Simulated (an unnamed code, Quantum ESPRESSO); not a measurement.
# W2CS2 MXene, 1 layer against a metal electrode, part 5 of 6

Aim: potential against charge for W2CS2 MXene, 1 layer facing a metal electrode, and the capacitance that follows.

Quantum ESPRESSO 7.5; plane-wave DFT, PBE, GBRV ultrasoft pseudopotentials; geometry by the unnamed code with PAW datasets.

So far. Step 8 (SCF with pw.x: charge 0.0508 e): The electrode's potential over the Fermi level goes from 8.258 to 11.438 eV, the far face's from 5.111 to 5.112 eV. Step 8 (SCF with pw.x: charge 0.0508 e): Gauss's law asks for a slope of 180.95 q/A = 0.992 eV/Å in the gap; the run gives 0.991.

### 10. Ground state: between two electrodes with a field of 0.002 Ry/bohr

bc2 puts electrodes at both ends of the cell; esm_efield times the cell length sets the bias between them, and the slab stays neutral.

bc2.in

```
&control
  prefix = 'bc2'
  outdir = './out'
  pseudo_dir = './pseudo'
  calculation = 'scf'
  tprnfor = .true.
/
&system
  ibrav = 0
  nat = 5
  ntyp = 3
  ecutwfc = 40
  ecutrho = 200
  occupations = 'smearing'
  smearing = 'fd'
  degauss = 0.004
  assume_isolated = 'esm'
  esm_bc = 'bc2'
  esm_efield = 0.002
/
&electrons
  conv_thr = 1e-07
  mixing_beta = 0.4
  electron_maxstep = 120
  mixing_mode = 'local-TF'
/
ATOMIC_SPECIES
  S   32.0600  s_pbe_v1.4.uspp.F.UPF
  W   183.8400  w_pbe_v1.2.uspp.F.UPF
  C   12.0110  c_pbe_v1.2.uspp.F.UPF
CELL_PARAMETERS angstrom
  3.27140996754479 0.00000000000000 0.00000000000000
  -1.63570498377240 2.83312413808742 0.00000000000000
  0.00000000000000 0.00000000000000 21.95008489890000
ATOMIC_POSITIONS crystal
  S   0.333333333333 0.666666666667 -0.122210580128
  W   0.666666666667 0.333333333333 -0.048540154640
  C   0.000000000000 -0.000000000000 0.000000002549
  W   0.333333333333 0.666666666667 0.048540154059
  S   0.666666666667 0.333333333333 0.122210580128
K_POINTS automatic
  24 24 1 0 0 0
```

Started as:

```bash
$ OMP_NUM_THREADS=1 mpirun -n 4 pw.x -nk 4 -in bc2.in > bc2.out
```

The program printed:

```text
[banner, memory and clock lines left out]
Program PWSCF v.7.5 starts
[citation notice left out]

[...]
Message from routine setup:
[...]
bravais-lattice index     =            0
     lattice parameter (alat)  =       6.1821  a.u.
     unit-cell volume          =    1372.8825 (a.u.)^3
     number of atoms/cell      =            5
     number of atomic types    =            3
     number of electrons       =        44.00
     number of Kohn-Sham states=           26
     kinetic-energy cutoff     =      40.0000  Ry
     charge density cutoff     =     200.0000  Ry
     scf convergence threshold =      1.0E-07
     mixing beta               =       0.4000
     number of iterations used =            8  local-TF  mixing
     Exchange-correlation= SLA  PW   PBE  PBE
                           (   1   4   3   4   0   0   0)

     Effective Screening Medium Method
     Boundary Conditions: Metal-Slab-Metal
     total charge in unit cell        =   0.0000
     field strength                   =   0.0020 Ry/a.u.
     grid points for fit at edges     =        4

[...]
PseudoPot. # 1 for S  read from file:
     ./pseudo/s_pbe_v1.4.uspp.F.UPF
     Pseudo is Ultrasoft + core correction, Zval =  6.0
     Generated by new atomic code, or converted to UPF format
     Using radial grid of  907 points,  6 beta functions with:
                l(1) =   0
                l(2) =   0
                l(3) =   1
                l(4) =   1
                l(5) =   2
                l(6) =   2
     Q(r) pseudized with  8 coefficients,  rinner =    1.300   1.300   1.300
                                                       1.300   1.300

     PseudoPot. # 2 for W  read from file:
     ./pseudo/w_pbe_v1.2.uspp.F.UPF
     Pseudo is Ultrasoft + core correction, Zval = 14.0
     Generated by new atomic code, or converted to UPF format
     Using radial grid of  923 points,  8 beta functions with:
                l(1) =   0
                l(2) =   0
                l(3) =   0
                l(4) =   1
                l(5) =   1
                l(6) =   2
                l(7) =   2
                l(8) =   3
     Q(r) pseudized with  6 coefficients,  rinner =    1.350   1.350   1.350
                                                       1.350   1.350   1.350
                                                       1.350

     PseudoPot. # 3 for C  read from file:
     ./pseudo/c_pbe_v1.2.uspp.F.UPF
     Pseudo is Ultrasoft + core correction, Zval =  4.0
     Generated by new atomic code, or converted to UPF format
     Using radial grid of  721 points,  4 beta functions with:
                l(1) =   0
                l(2) =   0
                l(3) =   1
                l(4) =   1
     Q(r) pseudized with  8 coefficients,  rinner =    1.100   1.100   1.100

     atomic species   valence    mass     pseudopotential
     S                 6.00    32.06000     S ( 1.00)
     W                14.00   183.84000     W ( 1.00)
     C                 4.00    12.01100     C ( 1.00)

      6 Sym. Ops. (no inversion) found

[...]
number of k points=    61  Fermi-Dirac smearing, width (Ry)=  0.0040
[...]
Dense  grid:    65467 G-vectors     FFT dimensions: (  27,  27, 192)

     Smooth grid:    46979 G-vectors     FFT dimensions: (  25,  25, 180)

     Initial potential from superposition of free atoms

     starting charge      43.7992, renormalised to      44.0000

     negative rho (up, down):  1.270E-01 0.000E+00
     Starting wfcs are   38 randomized atomic wfcs

     Self-consistent Calculation

     iteration #  1     ecut=    40.00 Ry     beta= 0.40
     Davidson diagonalization with overlap
     ethr =  1.00E-02,  avg # of iterations =  2.0

     negative rho (up, down):  1.267E-01 0.000E+00

     total energy              =    -377.88835925 Ry
     estimated scf accuracy    <       0.68109035 Ry

     iteration #  2     ecut=    40.00 Ry     beta= 0.40
[...]
negative rho (up, down):  1.283E-01 0.000E+00

[...]
total energy              =    -377.81747004 Ry
     estimated scf accuracy    <       0.33999228 Ry

     iteration #  3     ecut=    40.00 Ry     beta= 0.40
[...]
negative rho (up, down):  1.301E-01 0.000E+00

[...]
total energy              =    -378.01523474 Ry
     estimated scf accuracy    <       0.16963355 Ry

     iteration #  4     ecut=    40.00 Ry     beta= 0.40
[...]
negative rho (up, down):  1.299E-01 0.000E+00

[...]
total energy              =    -378.10106885 Ry
     estimated scf accuracy    <       0.16141059 Ry

     iteration #  5     ecut=    40.00 Ry     beta= 0.40
[...]
negative rho (up, down):  1.357E-01 0.000E+00

[...]
total energy              =    -378.07242976 Ry
     estimated scf accuracy    <       0.15311691 Ry

     iteration #  6     ecut=    40.00 Ry     beta= 0.40
[...]
negative rho (up, down):  1.357E-01 0.000E+00

[...]
total energy              =    -378.07908417 Ry
     estimated scf accuracy    <       0.09230799 Ry

[...]
iteration # 39     ecut=    40.00 Ry     beta= 0.40
[...]
negative rho (up, down):  1.332E-01 0.000E+00

[...]
total energy              =    -378.06636535 Ry
     estimated scf accuracy    <       0.00000094 Ry

     iteration # 40     ecut=    40.00 Ry     beta= 0.40
[...]
negative rho (up, down):  1.332E-01 0.000E+00

[...]
total energy              =    -378.06636358 Ry
     estimated scf accuracy    <       0.00000011 Ry

     iteration # 41     ecut=    40.00 Ry     beta= 0.40
[...]
negative rho (up, down):  1.332E-01 0.000E+00

[...]
total energy              =    -378.06636829 Ry
     estimated scf accuracy    <       0.00000037 Ry

     iteration # 42     ecut=    40.00 Ry     beta= 0.40
[...]
negative rho (up, down):  1.332E-01 0.000E+00

[...]
End of self-consistent calculation

          k = 0.0000 0.0000 0.0000 (  5879 PWs)   bands (ev):

   -79.7873 -79.7307 -44.2854 -43.9380 -43.9380 -43.8163 -43.8163 -43.7686
   -19.8523 -18.8785 -17.1181 -12.6547 -11.0660 -11.0660  -8.6642  -7.5864
    -7.5864  -7.1520  -7.0341  -7.0341  -5.5011  -5.2024  -5.2024  -3.7605
    -3.7605  -3.4114

          k = 0.0000 0.0481 0.0000 (  5891 PWs)   bands (ev):

   -79.7869 -79.7307 -44.2839 -43.9459 -43.9403 -43.8196 -43.8166 -43.7668
   -19.8192 -18.8593 -17.1221 -12.6169 -11.1088 -11.0481  -8.6073  -7.7533
    -7.5621  -7.2752  -7.0974  -6.9192  -5.6957  -5.1813  -5.0659  -3.7539
    -3.7176  -3.2972

[...]
the Fermi energy is    -4.5367 ev

!    total energy              =    -378.06636698 Ry
     estimated scf accuracy    <       0.00000009 Ry
     smearing contrib. (-TS)   =      -0.00121873 Ry
     internal energy E=F+TS    =    -378.06514825 Ry

     The total energy is F=E-TS. E is the sum of the following terms:
     one-electron contribution =  -12560.48277426 Ry
     hartree contribution      =    6269.54485624 Ry
     xc contribution           =    -103.03491502 Ry
     ewald contribution        =    6015.90768479 Ry

     convergence has been achieved in  42 iterations

     negative rho (up, down):  1.332E-01 0.000E+00

     Forces acting on atoms (cartesian axes, Ry/au):

     atom    1 type  1   force =     0.00000000    0.00000000    0.00010244
     atom    2 type  2   force =     0.00000000   -0.00000000    0.00092838
     atom    3 type  3   force =     0.00000000    0.00000000    0.00020218
     atom    4 type  2   force =     0.00000000    0.00000000   -0.00144395
     atom    5 type  1   force =     0.00000000    0.00000000    0.00018448

     Total force =     0.001741     Total SCF correction =     0.000759
     SCF correction compared to forces is large: reduce conv_thr to get better values

[...]
```

Numbers from this step:

```
Fermi energy                                                   : -4.537 eV
slope of the potential below                                   : -0.07703 eV/Å
vacuum line at the lower end of the cell, over the Fermi level : 5.666 eV
slope of the potential above                                   : -0.07694 eV/Å
vacuum line at the upper end of the cell, over the Fermi level : 4.537 eV
```

The potential energy, planar mean oscillates, so the rows of the table below give means over windows of 1.48 Å about each position, cut where the curve ends. Its maxima inside the range that stand out by 2 % of the span (Å: eV): -1.9: -5.98, -0.5: -11.3, 0.5: -11.3, 1.9: -5.99, 5.1: 4.96. Its minima: -2.6: -13.0, -1.0: -12.8, 0.0: -12.4, 1.0: -12.8, 2.6: -13.0.

Electrostatic potential energy of an electron; zero at the Fermi level. Potential energy, planar mean against z; means over each step:

| z (Å) | potential energy, planar mean (eV) |
| --- | --- |
| -10.24 | 5.61 |
| -8.76 | 5.49 |
| -7.28 | 5.38 |
| -5.80 | 5.26 |
| -4.32 | 4.55 |
| -2.84 | -7.45 |
| -1.36 | -10.1 |
| 0.12 | -11.8 |
| 1.60 | -9.53 |
| 3.08 | -5.63 |
| 4.56 | 4.74 |
| 6.04 | 4.91 |
| 7.52 | 4.80 |
| 9.00 | 4.69 |
| 10.48 | 4.59 |

The set field of 0.051 V/Å over 22.0 Å is a bias of 1.13 V; the two ends of the cell differ by 1.13 eV. The slope in the vacuum is 0.077 eV/Å in size, more than the set field, because the slab carries little of the drop.

### 11. Self-consistent run, with ecutwfc = 26, ecutrho = 130 and nosym = True

A sensitivity test on the input.

q3.w0.in

```
&control
  prefix = 'q3.w0'
  outdir = './out'
  pseudo_dir = './pseudo'
  calculation = 'scf'
  tprnfor = .true.
/
&system
  ibrav = 0
  nat = 5
  ntyp = 3
  ecutwfc = 26
  ecutrho = 130
  occupations = 'smearing'
  smearing = 'fd'
  degauss = 0.004
  assume_isolated = 'esm'
  esm_bc = 'bc3'
  tot_charge = 0.0127
  nosym = .true.
/
&electrons
  conv_thr = 1e-08
  mixing_beta = 0.4
  electron_maxstep = 120
  mixing_mode = 'local-TF'
/
ATOMIC_SPECIES
  S   32.0600  s_pbe_v1.4.uspp.F.UPF
  W   183.8400  w_pbe_v1.2.uspp.F.UPF
  C   12.0110  c_pbe_v1.2.uspp.F.UPF
CELL_PARAMETERS angstrom
  3.27140996754479 0.00000000000000 0.00000000000000
  -1.63570498377240 2.83312413808742 0.00000000000000
  0.00000000000000 0.00000000000000 21.95008489890000
ATOMIC_POSITIONS crystal
  S   0.333333333333 0.666666666667 -0.076652669778
  W   0.666666666667 0.333333333333 -0.002982244290
  C   0.000000000000 -0.000000000000 0.045557912899
  W   0.333333333333 0.666666666667 0.094098064409
  S   0.666666666667 0.333333333333 0.167768490478
K_POINTS automatic
  24 24 1 0 0 0
```

Started as:

```bash
$ OMP_NUM_THREADS=1 mpirun -n 4 pw.x -nk 4 -in q3.w0.in > q3.w0.out
```

The program printed:

```text
[banner, memory and clock lines left out]
Program PWSCF v.7.5 starts
[citation notice left out]

[...]
bravais-lattice index     =            0
     lattice parameter (alat)  =       6.1821  a.u.
     unit-cell volume          =    1372.8825 (a.u.)^3
     number of atoms/cell      =            5
     number of atomic types    =            3
     number of electrons       =        43.99
     number of Kohn-Sham states=           26
     kinetic-energy cutoff     =      26.0000  Ry
     charge density cutoff     =     130.0000  Ry
     scf convergence threshold =      1.0E-08
     mixing beta               =       0.4000
     number of iterations used =            8  local-TF  mixing
     Exchange-correlation= SLA  PW   PBE  PBE
                           (   1   4   3   4   0   0   0)

     Effective Screening Medium Method
     Boundary Conditions: Vacuum-Slab-Metal
     total charge in unit cell        =   0.0127
     grid points for fit at edges     =        4

[...]
PseudoPot. # 1 for S  read from file:
     ./pseudo/s_pbe_v1.4.uspp.F.UPF
     Pseudo is Ultrasoft + core correction, Zval =  6.0
     Generated by new atomic code, or converted to UPF format
     Using radial grid of  907 points,  6 beta functions with:
                l(1) =   0
                l(2) =   0
                l(3) =   1
                l(4) =   1
                l(5) =   2
                l(6) =   2
     Q(r) pseudized with  8 coefficients,  rinner =    1.300   1.300   1.300
                                                       1.300   1.300

     PseudoPot. # 2 for W  read from file:
     ./pseudo/w_pbe_v1.2.uspp.F.UPF
     Pseudo is Ultrasoft + core correction, Zval = 14.0
     Generated by new atomic code, or converted to UPF format
     Using radial grid of  923 points,  8 beta functions with:
                l(1) =   0
                l(2) =   0
                l(3) =   0
                l(4) =   1
                l(5) =   1
                l(6) =   2
                l(7) =   2
                l(8) =   3
     Q(r) pseudized with  6 coefficients,  rinner =    1.350   1.350   1.350
                                                       1.350   1.350   1.350
                                                       1.350

     PseudoPot. # 3 for C  read from file:
     ./pseudo/c_pbe_v1.2.uspp.F.UPF
     Pseudo is Ultrasoft + core correction, Zval =  4.0
     Generated by new atomic code, or converted to UPF format
     Using radial grid of  721 points,  4 beta functions with:
                l(1) =   0
                l(2) =   0
                l(3) =   1
                l(4) =   1
     Q(r) pseudized with  8 coefficients,  rinner =    1.100   1.100   1.100

     atomic species   valence    mass     pseudopotential
     S                 6.00    32.06000     S ( 1.00)
     W                14.00   183.84000     W ( 1.00)
     C                 4.00    12.01100     C ( 1.00)

     No symmetry found

[...]
number of k points=   290  Fermi-Dirac smearing, width (Ry)=  0.0040

     Number of k-points >= 100: set verbosity='high' to print them.

     Dense  grid:    34459 G-vectors     FFT dimensions: (  24,  24, 160)

     Smooth grid:    24489 G-vectors     FFT dimensions: (  24,  24, 135)

     Check: negative core charge=   -0.000001

     Initial potential from superposition of free atoms

     starting charge      43.7992, renormalised to      43.9873

     negative rho (up, down):  1.374E-01 0.000E+00
     Starting wfcs are   38 randomized atomic wfcs

     Self-consistent Calculation

     iteration #  1     ecut=    26.00 Ry     beta= 0.40
     Davidson diagonalization with overlap
     ethr =  1.00E-02,  avg # of iterations =  2.0

     negative rho (up, down):  1.334E-01 0.000E+00

     total energy              =    -377.91874100 Ry
     estimated scf accuracy    <       0.73211992 Ry

     iteration #  2     ecut=    26.00 Ry     beta= 0.40
[...]
negative rho (up, down):  1.284E-01 0.000E+00

[...]
total energy              =    -377.83282080 Ry
     estimated scf accuracy    <       0.35765671 Ry

     iteration #  3     ecut=    26.00 Ry     beta= 0.40
[...]
negative rho (up, down):  1.336E-01 0.000E+00

[...]
total energy              =    -378.00758271 Ry
     estimated scf accuracy    <       0.18197759 Ry

     iteration #  4     ecut=    26.00 Ry     beta= 0.40
[...]
negative rho (up, down):  1.335E-01 0.000E+00

[...]
total energy              =    -378.05622557 Ry
     estimated scf accuracy    <       0.09215477 Ry

     iteration #  5     ecut=    26.00 Ry     beta= 0.40
[...]
negative rho (up, down):  1.331E-01 0.000E+00

[...]
total energy              =    -378.03607974 Ry
     estimated scf accuracy    <       0.10877836 Ry

     iteration #  6     ecut=    26.00 Ry     beta= 0.40
[...]
negative rho (up, down):  1.333E-01 0.000E+00

[...]
total energy              =    -378.06495821 Ry
     estimated scf accuracy    <       0.07890527 Ry

[...]
iteration # 41     ecut=    26.00 Ry     beta= 0.40
[...]
negative rho (up, down):  1.346E-01 0.000E+00

[...]
total energy              =    -378.03746624 Ry
     estimated scf accuracy    <       0.00000006 Ry

     iteration # 42     ecut=    26.00 Ry     beta= 0.40
[...]
negative rho (up, down):  1.346E-01 0.000E+00

[...]
total energy              =    -378.03748243 Ry
     estimated scf accuracy    <       0.00000003 Ry

     iteration # 43     ecut=    26.00 Ry     beta= 0.40
[...]
negative rho (up, down):  1.346E-01 0.000E+00

[...]
total energy              =    -378.03746818 Ry
     estimated scf accuracy    <       0.00000002 Ry

     iteration # 44     ecut=    26.00 Ry     beta= 0.40
[...]
negative rho (up, down):  1.346E-01 0.000E+00

[...]
End of self-consistent calculation

     Number of k-points >= 100: set verbosity='high' to print the bands.

     the Fermi energy is    -6.6790 ev

!    total energy              =    -378.03747122 Ry
     estimated scf accuracy    <          4.2E-09 Ry
     smearing contrib. (-TS)   =      -0.00121678 Ry
     internal energy E=F+TS    =    -378.03625444 Ry

     The total energy is F=E-TS. E is the sum of the following terms:
     one-electron contribution =  -25023.86785579 Ry
     hartree contribution      =   12497.77355947 Ry
     xc contribution           =    -103.03588017 Ry
     ewald contribution        =   12251.09392206 Ry

     convergence has been achieved in  44 iterations

     negative rho (up, down):  1.346E-01 0.000E+00

     Forces acting on atoms (cartesian axes, Ry/au):

     atom    1 type  1   force =    -0.00000018    0.00000004   -0.00016316
     atom    2 type  2   force =     0.00000056    0.00000004    0.00071441
     atom    3 type  3   force =     0.00000003   -0.00000021   -0.00035780
     atom    4 type  2   force =    -0.00000003    0.00000004   -0.00007982
     atom    5 type  1   force =    -0.00000038    0.00000009    0.00044729

     Total force =     0.000934     Total SCF correction =     0.000367
     SCF correction compared to forces is large: reduce conv_thr to get better values

[...]
```

The changed values were drawn from a wide range, not chosen for quality; the comparison shows what they did here together.

Beside the run it was changed from:

| quantity | this run | unchanged run | difference |
| --- | --- | --- | --- |
| vacuum line at the upper end of the cell, over the Fermi level (eV) | 6.679 | 6.676 | 0.0028 |
| vacuum line at the lower end of the cell, over the Fermi level (eV) | 5.103 | 5.102 | 8.9e-4 |
| SCF iterations | 44 | 33 |  |

This run starts from superposed atoms, the unchanged one from a saved density, so their iteration counts don't compare.

Levels move by up to 3 meV, which is small.

(Continued in part 6 of 6.)

[Logs are printed without paths, hosts, clocks, repeated set-up lines and the standing remarks that a program may print on its own settings, such as how far it seeks lower states.]

[Hosts, paths, dates, database ids (printed as entryN), source tags and the programs' standing remarks are cut or masked in the printed files.]

[Maps of the electrostatic potential energy from the unnamed code leave out the sawtooth potential of an applied field or a dipole correction, so their vacuum need not be flat; planar profiles and work functions include it.]
